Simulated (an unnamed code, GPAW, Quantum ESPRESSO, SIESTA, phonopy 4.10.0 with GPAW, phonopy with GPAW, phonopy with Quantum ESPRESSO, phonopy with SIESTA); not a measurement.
# BeH2 (Fm-3m): phonons from several programs, part 3 of 3

Wanted: supercells of BeH2 (Fm-3m) of one size, with several sources of forces.

Quantum ESPRESSO 7.5; DFT LDA, plane waves, GBRV ultrasoft pseudopotentials (first level; the others are named where they enter).

So far, highest frequency (cm⁻¹): step 8 (from forces to phonons, GPAW LDA (own cell)) 1431; step 11 (from forces to phonons, SIESTA LDA SZ) 2376.

The structure was built from a prototype and need not be the compound's stable phase.

### 14. From forces to phonons, GPAW LDA dzp

Level of this step: DFT LDA, scalar-relativistic, numerical atomic orbitals (dzp), GPAW PAW setups (phonopy 4.10.0 with GPAW).

Input file phonons.py:

```python
import numpy as np
import phonopy

ph = phonopy.load('phonopy_disp.yaml', produce_fc=False, is_nac=False)
f = np.load('forces.npy')
ph.forces = f - f.mean(axis=1, keepdims=True)
ph.produce_force_constants()
ph.symmetrize_force_constants()
ph.run_mesh([2, 2, 2], is_gamma_center=True)
for q, w, x in zip(ph.mesh.qpoints, ph.mesh.weights, ph.mesh.frequencies):
    print('q', np.round(q, 4), 'weight', w, 'THz', np.round(x, 3))
ph.run_mesh([15, 15, 15], is_gamma_center=True)
ph.run_thermal_properties(temperatures=[100, 300], cutoff_frequency=0.05)
for t, F, S, C in zip(*ph.thermal_properties.thermal_properties):
    print(f'T {t:.0f} K  F {F:.3f} kJ/mol  S {S:.3f} J/K/mol  Cv {C:.3f} J/K/mol')
```

Started as:

```
$ python phonons.py
```

The program printed:

```text
q [0. 0. 0.] weight 1 THz [-0.    -0.     0.     6.368  6.368  6.368 39.892 39.892 39.892]
q [-0.5  0.   0. ] weight 4 THz [-1.485 -1.485  2.574 27.295 29.843 32.874 32.874 33.668 33.668]
q [-0.5 -0.5  0. ] weight 3 THz [-41.914 -13.886 -13.886  -8.11   -8.11   12.146  41.819  41.819  43.051]
T 100 K  F 32.109 kJ/mol  S 4.448 J/K/mol  Cv 7.134 J/K/mol
T 300 K  F 29.767 kJ/mol  S 18.785 J/K/mol  Cv 20.607 J/K/mol
```

Numbers from this step:

```
share of modes beyond 3i cm⁻¹ on the dense interpolated mesh       : 0.301
lowest frequency on the path                                       : -1398 cm⁻¹
highest optical zone-centre mode (no LO-TO term)                   : 1331 cm⁻¹
lowest optical zone-centre mode                                    : 212.4 cm⁻¹
lowest mode on the q mesh (acoustic ones at the zone centre apart) : -1398 cm⁻¹
```

No LO-TO term; unit eigenvectors of the mass-weighted matrix. The modes at Γ (shares of kinetic energy by element, %):

```tsv
mode	frequency (cm⁻¹)	symmetry	Be %	H %
1	0.0	T1u	82	18
2	0.0	T1u	82	18
3	0.0	T1u	82	18
4	212.4	T1u	18	82
5	212.4	T1u	18	82
6	212.4	T1u	18	82
7	1330.6	T2g	0	100
8	1330.6	T2g	0	100
9	1330.6	T2g	0	100
```

Displacements in mode 4 (212.4 cm⁻¹), the largest set to 1:
```
Be1  0.00  0.00 -0.22
H2  -0.02  0.01  1.00
H3  -0.02  0.01  1.00
```

Displacements in mode 7 (1330.6 cm⁻¹), the largest set to 1:
```
Be1  0.00  0.00  0.00
H2   0.00  1.00 -0.01
H3   0.00 -1.00  0.01
```

Frequencies (cm⁻¹) at each irreducible wavevector; negative means imaginary. Frequencies by wavevector:

```tsv
q (fractions)	star	mode 1	mode 2	mode 3	mode 4	mode 5	mode 6	mode 7	mode 8	mode 9
0 0 0	1	0	0	0	212.4	212.4	212.4	1331	1331	1331
-0.5 0 0	4	-49.54	-49.54	85.87	910.5	995.4	1097	1097	1123	1123
-0.5 -0.5 0	3	-1398	-463.2	-463.2	-270.5	-270.5	405.1	1395	1395	1436
```

The thermal lines of the log leave the imaginary modes out and are not taken as results.

The highest mode goes from 1418 cm⁻¹ in the first level to 1498 cm⁻¹ in the same cell.

### 15. Side by side: Quantum ESPRESSO LDA GBRV ultrasoft 45 (own cell) and GPAW LDA dzp

Modes are paired by rank here, not by symmetry.

Numbers from this step:

* root-mean-square difference: 122.7 cm⁻¹
* largest difference: 259.7 cm⁻¹
* root-mean-square difference on the path: 92.6 cm⁻¹
* largest difference on the path: 441.2 cm⁻¹

The 12 of 24 modes that differ most. Frequencies side by side:

```tsv
q (reciprocal lattice)	mode	Quantum ESPRESSO LDA GBRV ultrasoft 45 (own cell) (cm⁻¹)	GPAW LDA dzp (cm⁻¹)
0 0 0	4	472.1	212.4
0 0 0	5	472.1	212.4
0 0 0	6	472.1	212.4
0 0 0	7	1219	1331
0 0 0	8	1219	1331
0 0 0	9	1219	1331
-0.5 0 0	1	59.19	-49.54
-0.5 0 0	2	59.19	-49.54
-0.5 0 0	3	230.3	85.87
-0.5 0 0	4	801	910.5
-0.5 -0.5 0	1	-1503	-1398
-0.5 -0.5 0	7	1310	1395
```

Lines: Quantum ESPRESSO LDA GBRV ultrasoft 45 (own cell). The phonon branches at the labelled points (cm⁻¹):

```tsv
point	branch 1	branch 2	branch 3	branch 4	branch 5	branch 6	branch 7	branch 8	branch 9
Γ	0	0	0	472	472	472	1219	1219	1219
halfway	-496	-203	-203	339	420	420	1086	1319	1319
X	-1503	-431	-431	-215	-215	459	1310	1310	1371
halfway	-1436	-407	-364	-203	-178	437	1293	1307	1382
U	-1245	-298	-166	61	159	378	1241	1290	1404
K	-1245	-298	-166	61	159	378	1241	1290	1404
halfway	-251	137	235	332	850	875	955	978	1364
Γ	0	0	0	472	472	472	1219	1219	1219
halfway	114	114	164	653	762	762	1086	1159	1159
L	59	59	230	801	928	1034	1034	1045	1045
halfway	-654	-584	-127	218	292	952	979	1320	1342
W	-1058	-1022	-204	282	282	951	951	1378	1404
halfway	-1373	-647	-209	-98	387	429	1228	1343	1389
X	-1503	-431	-431	-215	-215	459	1310	1310	1371
```

The same for GPAW LDA dzp:

```tsv
point	branch 1	branch 2	branch 3	branch 4	branch 5	branch 6	branch 7	branch 8	branch 9
Γ	0	0	0	212	212	212	1331	1331	1331
X	-1398	-463	-463	-270	-270	405	1395	1395	1436
U	-1154	-216	-166	-153	291	328	1315	1362	1475
K	-1154	-216	-166	-153	291	328	1315	1362	1475
Γ	0	0	0	212	212	212	1331	1331	1331
L	-50	-50	86	910	995	1096	1096	1123	1123
W	-989	-945	-249	224	224	1006	1006	1452	1480
X	-1398	-463	-463	-270	-270	405	1395	1395	1436
```

The first set of phonon branches as a text plot (rows in cm⁻¹):

```
   1435 |             **********                       *********
   1310 |   ****************    ****                 ****   *****
   1185 |***    *         *****    ************    **        *
   1060 |   *  *             *** ***       **********      **
    935 |     *                ***            **************
    810 |    *                *****         ** *****
    685 |   *                * *  **      *****    *        *
    560 | **                * *    **   ****        *        *
    435 |******************* *   *******                     ****
    310 |    *****        ***   *                    ********
    185 |  **             **********       ************     * *
     60 |**       *           **    *****************        *
    -65 | ***            *  **     ****             ***
   -190 |    ****  *********    ***                    **********
   -315 |        ***   ***                           *         *
   -440 |      *    *****      *                     *         **
   -565 |                     *                       *       *
   -691 |                                             *      *
   -816 |       *            *                         *    *
   -941 |                   *                          *** *
  -1066 |        *        **                             ***
  -1191 |                                                   *
  -1316 |         *      *                                   *
  -1441 |          ******                                     ***
         Γ           X   K             Γ         L        W     X
```

Differences on the mesh leave out the acoustic modes at Γ and count each listed wavevector once.

The largest difference on the solved modes is 259.7 cm⁻¹, 18 % of the first level's highest frequency, between 472 and 212 cm⁻¹ as paired by rank; along the path, away from Γ and branch by branch, the interpolated bands part by up to 441 cm⁻¹.

### 16. The ladder

Results are set side by side.

No LO-TO term in any row. Ladder, by row:

```tsv
level	volume (Å³/atom)	highest (cm⁻¹)	mean of the real modes (cm⁻¹)	deepest imaginary point, path included (cm⁻¹; 0: none)	zero-point energy (eV/cell)	supercell
Quantum ESPRESSO LDA GBRV ultrasoft 45 (own cell)	4.974	1418	792	-1503	–	2x2x2
GPAW LDA 650 (own cell)	5.019	1431	795.2	-1469	–	2x2x2
SIESTA LDA SZ	4.974	2376	1243	-2732	–	2x2x2
GPAW LDA dzp	4.974	1498	857.8	-1398	–	2x2x2
```

The highest mode spans 1418.3 to 2375.7 cm⁻¹ over the rows.

### 17. Outcome

* space group after relaxation: Fm-3m
* highest optical zone-centre mode (no LO-TO term) (first level): 1219 cm⁻¹
* lowest mode on the q mesh (acoustic ones at the zone centre apart) (first level): -1503 cm⁻¹
* highest frequency, Quantum ESPRESSO LDA GBRV ultrasoft 45 (own cell): 1418 cm⁻¹
* highest frequency, GPAW LDA 650 (own cell): 1431 cm⁻¹
* highest frequency, SIESTA LDA SZ: 2376 cm⁻¹
* highest frequency, GPAW LDA dzp: 1498 cm⁻¹

In the first level's cell, GPAW LDA dzp misses Quantum ESPRESSO LDA GBRV ultrasoft 45 by 8.7 %, and SIESTA LDA SZ, the farthest, misses it by 46 % of its highest frequency (root mean square). Each in its own relaxed cell, GPAW LDA 650 misses Quantum ESPRESSO LDA GBRV ultrasoft 45 by 4.5 % of its highest frequency (root mean square). With Quantum ESPRESSO LDA, BeH2 is unstable, with a mode at 1503i cm⁻¹, and its spectrum reaches 1418 cm⁻¹. Of the further levels GPAW LDA 650 (own cell) and GPAW LDA dzp stand closest, 8.3 % apart by the same measure. Imaginary modes count as negative numbers here; near zero a small change of the force constants moves a frequency far, so these shares overstate differences in soft modes and another measure could rank the levels otherwise. The levels ran on unlike k meshes (7×7×7 and 8×8×8), which enters the differences in a metal. Where modes are paired by rank, a crossing of modes can hide larger changes than these shares show. These are harmonic frequencies at zero temperature: anharmonic shifts and linewidths and thermal expansion are left out. In a metal the frequencies hang on the k mesh and the smearing, most of all near Kohn anomalies. The unnamed code's run uses PAW files made for PBE under another functional. The q mesh stands for a supercell only 5.5 Å across, so branches between the solved wavevectors are rough. The structure is a hypothetical one, built on a prototype. The electrons are smeared by 0.1 eV in the forces, which acts like an electron temperature; in a metal or semimetal, modes can move by several per cent with it and with the k mesh.

Wall times in the study that this comes from, which may hold more runs than are used here (LDA, BeH2), on shared hosts:

| program | run | atoms | k-mesh | cutoff | basis | supercell | hardware | wall time |
| --- | --- | --- | --- | --- | --- | --- | --- | --- |
| unnamed code | SCF | 3 | 8×8×8 | 420 eV | – | – | 4 threads of Arm Neoverse V1 | 1.2 s |

[Host names and launcher messages were left out of these logs when they were recorded.]

[Logs are printed without paths, hosts, clocks, repeated set-up lines and the standing remarks that a program may print on its own settings, such as how far it seeks lower states.]

[Hosts, paths, dates, database ids (printed as entryN), source tags and the programs' standing remarks are cut or masked in the printed files.]
